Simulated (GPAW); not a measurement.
# A GW chain in GPAW: RbCl (honeycomb monolayer)

Aim: the G0W0 gap of RbCl (honeycomb monolayer) on LDA, step by step.

Program: GPAW 26.7.0. Level of theory: LDA and many-body steps on it, plane waves. Results are calculated unless marked as measured.

## (1) Set-up

The cell holds 2 atoms: 1 Rb and 1 Cl. Cell: a = 4.904 Å, b = 4.904 Å, c = 11.400 Å, α = 90.0°, β = 90.0°, γ = 120.0°. Vacuum lies along c.

The start is a generated structure, not a measured one.

## (2) Relaxation

This step: GPAW 26.7.0; DFT, LDA, plane waves, PAW.

A relaxation at this level of theory: leftover forces would pass straight into the levels.

Input file run.py:

```python
import json
import numpy as np
from gpaw.mpi import world
from ase import Atoms
from ase.constraints import FixSymmetry
from ase.filters import FrechetCellFilter
from ase.optimize import BFGS
from gpaw import GPAW, PW, FermiDirac

atoms = Atoms(['Rb', 'Cl'],
    cell=[[4.9043788686, 0.0000000000, 0.0000000000],
      [-2.4521894343, 4.2473166900, 0.0000000000],
      [0.0000000000, 0.0000000000, 11.4000000000]],
    scaled_positions=[[0.3333333333, 0.6666666667, 0.4824561404],
      [0.6666666667, 0.3333333333, 0.5175438596]],
    pbc=(True, True, False))
atoms.set_constraint(FixSymmetry(atoms))
atoms.calc = GPAW(mode=PW(550),
    xc='LDA',
    kpts={'size': (6, 6, 1), 'gamma': True},
    occupations=FermiDirac(0.02),
    convergence={'density': 1e-5},
    txt='relax.txt')
steps = []
opt = BFGS(FrechetCellFilter(atoms, mask=[1, 1, 0, 0, 0, 1]), logfile='bfgs.log')
opt.attach(lambda: steps.append([atoms.get_potential_energy(), atoms.cell[:], atoms.positions.copy(), atoms.get_forces()]))
converged = opt.run(fmax=0.03, steps=50)
res = {'converged': bool(converged), 'steps': steps, 'cell': atoms.cell[:], 'frac': atoms.get_scaled_positions()}

if world.rank == 0:
    with open('result.json', 'w') as f:
        json.dump(res, f, default=lambda x: x.tolist())
```

Started as:

```bash
$ mpirun -n 4 gpaw python run.py
```

Numbers of over 12 decimals in the logs are rounded to 6 here.

The program printed:

```text
Step     Time          Energy          fmax
BFGS:    0        -6.471229        1.030886
BFGS:    1        -6.499928        0.867367
BFGS:    2        -6.578260        0.141505
[...]
BFGS:    9        -6.605293        0.110720
BFGS:   10        -6.606748        0.011656
```

Run time: 32 s. Hardware: 4 MPI ranks of Arm Neoverse V2, shared host; peak memory 1.1 GiB.

Step by step:

```
step  energy less that of the first step (eV)  largest force (eV/Å)
   1                                   0.0000                0.0759
   2                                  -0.0287                0.0419
   3                                  -0.1070                0.0986
   4                                  -0.1104                0.1174
   5                                  -0.1112                0.1218
   6                                  -0.1128                0.1243
   7                                  -0.1162                0.1191
   8                                  -0.1217                0.0962
   9                                  -0.1283                0.0558
  10                                  -0.1341                0.0167
  11                                  -0.1355                0.0028
```

The atoms that moved most (Å):

| atom | dx | dy | dz | length |
| --- | --- | --- | --- | --- |
| Rb1 | 0.000 | 0.000 | 0.195 | 0.195 |
| Cl2 | 0.000 | 0.000 | -0.195 | 0.195 |

Final coordinates:

```xyz
2
Lattice="5.2322 0.0000 0.0000 -2.6161 4.5312 0.0000 0.0000 0.0000 11.4000" Properties=species:S:1:pos:R:3
Rb    0.0000    3.0208    5.6953
Cl    2.6161    1.5104    5.7049
```

## (3) Ground state

The ground-state density comes first.

Input file run.py:

```python
import json
import numpy as np
from gpaw.mpi import world
from ase import Atoms
from gpaw import GPAW, PW, FermiDirac

atoms = Atoms(['Rb', 'Cl'],
    cell=[[5.2321851639, 0.0000000000, 0.0000000000],
      [-2.6160925820, 4.5312052693, 0.0000000000],
      [0.0000000000, 0.0000000000, 11.4000000000]],
    scaled_positions=[[0.3333333333, 0.6666666667, 0.4995896632],
      [0.6666666667, 0.3333333333, 0.5004270985]],
    pbc=(True, True, False))
calc = GPAW(mode=PW(450),
    xc='LDA',
    kpts={'size': (6, 6, 1), 'gamma': True},
    occupations=FermiDirac(0.001),
    nbands=-7,
    convergence={'density': 1e-6, 'bands': -3},
    maxiter=100,
    txt='gs.txt')
atoms.calc = calc
res = {'energy': atoms.get_potential_energy()}
kpts = calc.get_ibz_k_points()
res['kpts'] = kpts
res['eigenvalues'] = [calc.get_eigenvalues(kpt=k) for k in range(len(kpts))]
res['n_electrons'] = calc.get_number_of_electrons()
calc.write('gs.gpw')

if world.rank == 0:
    with open('result.json', 'w') as f:
        json.dump(res, f, default=lambda x: x.tolist())
```

Started as:

```bash
$ mpirun -n 4 gpaw python run.py
```

The program printed:

```text
__  _  _
 | _ |_)|_||  |
 |__||  | ||/\| - 26.7.0

Input parameters:
  mode=PW(ecut=450.000000),
  convergence={'density': 1e-06, 'bands': -3},
  kpts=MonkhorstPack(size=(6, 6, 1), gamma=True),
  maxiter=100,
  nbands=-7,
  occupations=Occupations(name='fermi-dirac', width=0.001, fixmagmom=False),
  xc=XC(name='LDA')
  [... matrices ...]
Diagonalizing LCAO Hamiltonian
Converting LCAO to pw mode

        Rb   Cl

Atoms  # Å, Bohr magnetons
|   | symbol |         x |        y |        z |    initial magnetic moments |
| 0 |     Rb | -0.000000 | 3.020804 | 5.695322 | ( 0.0000,  0.0000,  0.0000) |
| 1 |     Cl |  2.616093 | 1.510402 | 5.704869 | ( 0.0000,  0.0000,  0.0000) |

Unit cell  # Å
| periodic |         x |        y |         z |   lengths |     angles |
|      yes |  5.232185 | 0.000000 |  0.000000 |  5.232185 |  90.000000 |
|      yes | -2.616093 | 4.531205 |  0.000000 |  5.232185 |  90.000000 |
|       no |  0.000000 | 0.000000 | 11.400000 | 11.400000 | 120.000000 |

Number of symmetries: 6
Symmetry operations  # r_c * U_cc + t_c -> r_c
|   | kind |            matrix            |
| 0 |  σ   |  1, 1, 0,  0,-1, 0,  0, 0, 1 |
| 1 |  E   |  1, 0, 0,  0, 1, 0,  0, 0, 1 |
| 2 |  C3  |  0, 1, 0, -1,-1, 0,  0, 0, 1 |
| 3 |  σ   |  0,-1, 0, -1, 0, 0,  0, 0, 1 |
| 4 |  σ   | -1, 0, 0,  1, 1, 0,  0, 0, 1 |
| 5 |  C3  | -1,-1, 0,  1, 0, 0,  0, 0, 1 |

BZ-sampling:
  Number of BZ points: 36
  Number of IBZ points: 7

  Monkhorst-Pack size: [6, 6, 1]
  Monkhorst-Pack shift: [0.083333, 0.083333, 0.0]

K-points  # in reciprocal-cell coordinates
|   |                                coordinates |     weight |
| 0 | (  0.00000000,   0.00000000,   0.00000000) | 0.02777778 |
| 1 | (  0.16666667,   0.00000000,   0.00000000) | 0.16666667 |
| 2 | (  0.33333333,  -0.16666667,   0.00000000) | 0.16666667 |
| 3 | (  0.33333333,   0.00000000,   0.00000000) | 0.16666667 |
| 4 | (  0.33333333,   0.33333333,   0.00000000) | 0.05555556 |
| 5 | (  0.50000000,   0.33333333,   0.00000000) | 0.33333333 |
| 6 | (  0.50000000,   0.50000000,   0.00000000) | 0.08333333 |

Plane wave coefficients: 5889
Cutoff: 450.000000 eV

Spin-components: 1 (collinear spins)
Bands:           15
Projectors:      10
Spin-degeneracy: 2
Datatype:        complex128

  Storage: CPU
  Wave functions: 9_712_080 bytes (2_428_020 per core)
  Projectors: 13_596_912 bytes (3_399_228 per core)
  [... matrices ...]
Parallelization:
  kpt:    4
  domain: 1
  band:   1

Density:
  Valence electrons: 16.0
  Components: 1
  Grid points: [27 27 56]
  Charge: 0.0  # |e|

Potential:
  Grid points: [27 27 56]

species:
  Rb:
    name:    Rubidium
    Z:       37.0
    valence: 9
    core:    28
    charge:  0.0  # [|e|]
    compensation charges:
      type: gauss
      rc: 0.38  # [Å]
      lmax: 2
    cutoffs:
      filter: 2.43  # [Å]
      core: 1.99  # [Å]
    projectors
    | kind |    occ | energy [eV] | rcut [Å] |
    |   4s |  2.000 |     -31.956 |    1.376 |
    |   5s |  1.000 |      -2.362 |    1.376 |
    |   4p |  6.000 |     -16.035 |    1.270 |
    |    p |        |      11.177 |    1.270 |
    |    d |        |       0.000 |    1.217 |

    Using partial waves for Rb as LCAO basis

  Cl:
    name:    Chlorine
    Z:       17.0
    valence: 7
    core:    10
    charge:  0.0  # [|e|]
    compensation charges:
      type: gauss
      rc: 0.25  # [Å]
      lmax: 2
    cutoffs:
      filter: 1.40  # [Å]
      core: 1.49  # [Å]
    projectors
    | kind |    occ | energy [eV] | rcut [Å] |
    |   3s |  2.000 |     -20.688 |    0.794 |
    |   3p |  5.000 |      -8.701 |    0.794 |
    |    s |        |       6.523 |    0.794 |
    |    p |        |      18.511 |    0.794 |
    |    d |        |       0.000 |    0.794 |

    Using partial waves for Cl as LCAO basis

Reference energy: -93525.886344  # eV

eigensolver:
  PPCG
  Converge bands: -3
  niter=2

density mixing:
  MSR1-Mixer
  Pratt-step length: 0.05
  Maximum mixing coefficient: 0.75
  Old densities: 10
  SVD Regularization: 0.005
  Good broyden scale: 1.0
  Trust region scale: 1.0
  Backstep threshold: 4.0
  History deletion threshold: 6.0
  Fourier metric: weight=20.0, sigma=0.015

occupation numbers:
  Fermi-Dirac:
    width: 0.0010  # eV

poisson solver:
  ecut: 3600.000000  # eV

xc functional:
  name: None

Initialization done in: 0.541 s

convergence criteria:
- Maximum integral of absolute [dens]ity change: 1e-06 electrons / valence electron
- Maximum [total energy] change in last 3 cyles: 0.0005 eV / valence electron
- Maximum integral of absolute [eigenst]ate change: 4e-08 eV^2 / valence electron
maximum number of iterations: 100

SCF iterations
|iter     |     time |      energy | eigst |  dens |
|iter:   1|  |   -7.053075 | +1.64 |       |
|iter:   2|  |   -6.961971 | +0.45 | -1.15 |
|iter:   3|  |   -6.592244 | -0.58 | -1.19 |
|iter:   4|  |   -6.587458 | -1.06 | -1.58 |
|iter:   5|  |   -6.589208c| -1.44 | -2.00 |
|iter:   6|  |   -6.589314c| -2.61 | -2.82 |
|iter:   7|  |   -6.589324c| -3.66 | -3.33 |
|iter:   8|  |   -6.589325c| -4.72 | -4.03 |
|iter:   9|  |   -6.589325c| -5.50 | -4.93 |
|iter:  10|  |   -6.589325c| -6.16 | -5.59 |
|iter:  11|  |   -6.589325c| -6.60 | -6.32c|
|iter:  12|  |   -6.589325c| -7.20 | -6.68c|
|iter:  13|  |   -6.589325c| -7.87c| -7.69c|

Converged in 13 steps
SCF loop duration: 3.324 s (0.256 s/step)
Energy contributions relative to reference atoms: (reference = -93525.886344)
  [... matrices ...]
Energy contributions:
  Kinetic:           7.876710
  Coulomb:          -7.285549
  Zero:             -0.039499
  External:          0.000000
  Xc:               -7.140987
  Entropy:          -0.000000
  Spinorbit:         0.000000
  ----------------------------
  Free energy:      -6.589325
  Extrapolated:     -6.589325

dipole moment: (-1.962269, 1.132921, -0.005636)  # |e|*Ang

Fermi level: -3.260
Eigenvalues  # (at kpt = [0.000, 0.000, 0.000])
| band index |      eig [eV] | occ [0-2] |
|          0 |       -28.933 |     2.000 |
|          1 |       -16.380 |     2.000 |
|          2 |       -13.169 |     2.000 |
|          3 |       -13.067 |     2.000 |
|          4 |       -13.067 |     2.000 |
|          5 |        -4.900 |     2.000 |
|          6 |        -4.900 |     2.000 |
|          7 |        -4.700 |     2.000 |
|          8 |        -0.004 |     0.000 |
|          9 |         1.627 |     0.000 |
|         10 |         1.862 |     0.000 |
|         11 |         3.398 |     0.000 |
|         12 |         4.244 |     0.000 |
|         13 |         4.262 |     0.000 |
|         14 |         5.114 |     0.000 |

Gap: 4.629 eV
Transition (v -> c):
  (s=0, k=4, n=7, [0.33, 0.33, 0.00]) -> (s=0, k=0, n=8, [0.00, 0.00, 0.00])
Direct/indirect transitions are different
Direct gap: 4.696 eV
Transition at: (s=0, k=0, n=7, [0.00, 0.00, 0.00])
vacuum-level: 1.554  # V
# Writing to gs.gpw (mode='')
  [... matrices ...]
```

Elapsed: 5.2 s, on 4 MPI ranks; peak memory 0.75 GiB.

This step gave:

| Quantity | Value |
| --- | --- |
| total energy | -6.589 eV |
| gap | 4.629 eV |
| k of the valence top | 0.3333, 0.3333, 0 |
| k of the conduction bottom | 0, 0, 0 |
| least direct gap | 4.696 eV |

The gap is indirect, with the least direct gap 0.07 eV higher.

## (4) Bands along the symmetry lines

Levels along a band path, at the cheap level, show where the edges lie and whether the meshes to come will hold them.

Input file run.py:

```python
import json
import numpy as np
from gpaw.mpi import world
from gpaw import GPAW

path = [[0.000000, 0.000000, 0.000000],
    [0.062500, 0.000000, 0.000000],
    [0.125000, 0.000000, 0.000000],
    [0.187500, 0.000000, 0.000000],
    [0.250000, 0.000000, 0.000000],
    [0.312500, 0.000000, 0.000000],
    [0.375000, 0.000000, 0.000000],
    [0.437500, 0.000000, 0.000000],
    [0.500000, 0.000000, 0.000000],
    [0.479167, 0.041667, 0.000000],
    [0.458333, 0.083333, 0.000000],
    [0.437500, 0.125000, 0.000000],
    [0.416667, 0.166667, 0.000000],
    [0.395833, 0.208333, 0.000000],
    [0.375000, 0.250000, 0.000000],
    [0.354167, 0.291667, 0.000000],
    [0.333333, 0.333333, 0.000000],
    [0.291667, 0.291667, 0.000000],
    [0.250000, 0.250000, 0.000000],
    [0.208333, 0.208333, 0.000000],
    [0.166667, 0.166667, 0.000000],
    [0.125000, 0.125000, 0.000000],
    [0.083333, 0.083333, 0.000000],
    [0.041667, 0.041667, 0.000000],
    [0.000000, 0.000000, 0.000000]]
calc = GPAW('gs.gpw').fixed_density(kpts=path,
    symmetry='off',
    nbands=18,
    convergence={'bands': 14},
    txt='bands.txt')
res = {}
kpts = calc.get_ibz_k_points()
res['kpts'] = kpts
res['eigenvalues'] = [calc.get_eigenvalues(kpt=k) for k in range(len(kpts))]
res['n_electrons'] = calc.get_number_of_electrons()

if world.rank == 0:
    with open('result.json', 'w') as f:
        json.dump(res, f, default=lambda x: x.tolist())
```

Started as:

```bash
$ mpirun -n 4 gpaw python run.py
```

The program printed:

```text
Diagonalizing LCAO Hamiltonian
Converting LCAO to pw mode
convergence criteria:
- Maximum integral of absolute [eigenst]ate change: 4e-08 eV^2 / valence electron
maximum number of iterations: 100

SCF iterations
|iter     |     time |      energy | eigst |  dens |
|iter:   1|  |             | +1.83 |       |
|iter:   2|  |             | +0.87 |       |
|iter:   3|  |             | -0.25 |       |
[...]
|iter:  10|  |             | -5.83 |       |
|iter:  11|  |             | -6.75 |       |
|iter:  12|  |             | -7.50c|       |
SCF steps: 12
  __  _  _
 | _ |_)|_||  |
 |__||  | ||/\| - 26.7.0

Input parameters:
  mode=PW(ecut=450.000000),
  convergence={'bands': 14},
  gpts=array([27, 27, 56]),
  kpts=KPoints(kpts=array([[0.      , 0.      , 0.      ],
         [0.0625  , 0.      , 0.      ],
         [0.125   , 0.      , 0.      ],
         [0.1875  , 0.      , 0.      ],
[...]
[0.479167, 0.041667, 0.      ],
         [0.458333, 0.083333, 0.      ],
[...]
[0.416667, 0.166667, 0.      ],
[...]
[0.25    , 0.25    , 0.      ],
[...]
[0.125   , 0.125   , 0.      ],
         [0.083333, 0.083333, 0.      ],
         [0.041667, 0.041667, 0.      ],
         [0.      , 0.      , 0.      ]])),
  maxiter=100,
  nbands=18,
  occupations=Occupations(name='fermi-dirac', width=0.001, fixmagmom=False),
  parallel={},
  symmetry=Symmetry(point_group=False, time_reversal=False),
  xc=XC(name='LDA')
  [... matrices ...]
timing:  # [seconds]
  Total: 0.018  # ━━━━━━━━━━━━━━━━━━━━━━━━━━━━━━━━━━━━━━━━━━━━━━━━━━━━━━━━━━━
```

Elapsed: 12 s, on 4 MPI ranks; peak memory 0.87 GiB.

This step gave:

* gap: 4.629 eV
* k of the valence top: 0.3333, 0.3333, 0
* k of the conduction bottom: 0, 0, 0
* least direct gap: 4.696 eV

The gap is 4.629 eV, as in the run before at this level.

The electronic bands at the labelled points (eV, zero at the top of the highest filled band; v1 is the highest filled band, c1 the lowest empty one):

| point | v4 | v3 | v2 | v1 | c1 | c2 | c3 | c4 |
| --- | --- | --- | --- | --- | --- | --- | --- | --- |
| Γ | -8.43 | -0.27 | -0.27 | -0.07 | 4.63 | 6.26 | 6.50 | 8.03 |
| halfway | -8.32 | -0.37 | -0.15 | -0.09 | 5.25 | 6.55 | 7.06 | 7.96 |
| M | -8.21 | -0.44 | -0.11 | -0.03 | 6.45 | 6.60 | 6.98 | 7.84 |
| halfway | -8.17 | -0.44 | -0.11 | -0.01 | 6.41 | 6.71 | 6.92 | 7.78 |
| K | -8.14 | -0.45 | -0.11 | 0.00 | 6.37 | 6.88 | 6.91 | 7.68 |
| halfway | -8.28 | -0.39 | -0.12 | -0.09 | 5.42 | 6.63 | 7.18 | 7.81 |
| Γ | -8.43 | -0.27 | -0.27 | -0.07 | 4.63 | 6.26 | 6.50 | 8.03 |

The electronic bands as a text plot (rows in eV, shown from -8.0 to 7.9 only):

```
    7.5 |            +++++  ++++++++++++++++++   ++++++
    6.9 | ++++++++++++++++++++++++++++++++++++++++++++++++++++++
    6.2 |+++++++++        +++++++++++++++++++++++      ++++++++++
    5.5 |         ++++++++                       ++++++
    4.9 |+++++++++                                     ++++++++++
    4.2 |
    3.6 |
    2.9 |
    2.2 |
    1.6 |
    0.9 |
    0.3 |******        *****************************         ****
   -0.4 |********************************************************
   -1.1 |
   -1.7 |
   -2.4 |
   -3.0 |
   -3.7 |
   -4.4 |
   -5.0 |
   -5.7 |
   -6.3 |
   -7.0 |
   -7.7 |
         Γ                   M           K                      Γ
```

## (5) Empty states on the mesh, 6×6×1 mesh, 449 bands

The sums over transitions need many empty states on a uniform mesh; this step solves for them.

Input file run.py:

```python
import json
import numpy as np
from gpaw.mpi import world
from gpaw import GPAW

calc = GPAW('gs.gpw').fixed_density(kpts={'size': (6, 6, 1), 'gamma': True},
    parallel={'domain': 1, 'band': 1},
    txt='nscf.txt')
calc.diagonalize_full_hamiltonian(nbands=449)
calc.write('full.gpw', mode='all')
res = {}
kpts = calc.get_ibz_k_points()
res['kpts'] = kpts
res['eigenvalues'] = [calc.get_eigenvalues(kpt=k) for k in range(len(kpts))]
res['n_electrons'] = calc.get_number_of_electrons()

if world.rank == 0:
    with open('result.json', 'w') as f:
        json.dump(res, f, default=lambda x: x.tolist())
```

Started as:

```bash
$ mpirun -n 4 gpaw python run.py
```

The program printed:

```text
Diagonalizing LCAO Hamiltonian
Converting LCAO to pw mode
convergence criteria:
- Maximum integral of absolute [eigenst]ate change: 4e-08 eV^2 / valence electron
maximum number of iterations: 100

SCF iterations
|iter     |     time |      energy | eigst |  dens |
|iter:   1|  |             | +1.57 |       |
|iter:   2|  |             | +0.51 |       |
|iter:   3|  |             | -0.48 |       |
[...]
|iter:  13|  |             | -6.55 |       |
|iter:  14|  |             | -7.22 |       |
|iter:  15|  |             | -7.86c|       |
SCF steps: 15
  __  _  _
 | _ |_)|_||  |
 |__||  | ||/\| - 26.7.0

Input parameters:
  mode=PW(ecut=450.000000),
  convergence={'density': 1e-06, 'bands': -3},
  gpts=array([27, 27, 56]),
  kpts=MonkhorstPack(size=(6, 6, 1), gamma=True),
  maxiter=100,
  nbands=15,
  occupations=Occupations(name='fermi-dirac', width=0.001, fixmagmom=False),
  parallel={'domain': 1, 'band': 1},
  xc=XC(name='LDA')
Matrix size: 5781x5781
# Writing to full.gpw (mode='all')
  [... matrices ...]

timing:  # [seconds]
  Total: 281.389  # ━━━━━━━━━━━━━━━━━━━━━━━━━━━━━━━━━━━━━━━━━━━━━━━━━━━━━━━━━
```

Wall time 4.8 min (4 MPI ranks); peak memory 11 GiB.

This step gave:

* gap: 4.629 eV
* k of the valence top: 0.3333, 0.3333, 0
* k of the conduction bottom: 0, 0, 0
* least direct gap: 4.696 eV
* k points computed: 7
* lowest point of the top converged band, above the valence top: 82.5747 eV

On this mesh the gap is 4.629 eV.

[end of part 1 of 2]

[Paths, hosts, dates, memory and timing lines, banners, echoed tables and standing remarks are left out of the program output.]

[Logs are printed without paths, hosts, clocks, repeated set-up lines and the standing remarks that a program may print on its own settings, such as how far it seeks lower states.]

[Runs of the session that timed out or met a known fault of the program may be left out.]

[Hosts, paths, dates, database ids (printed as entryN), source tags and the programs' standing remarks are cut or masked in the printed files.]
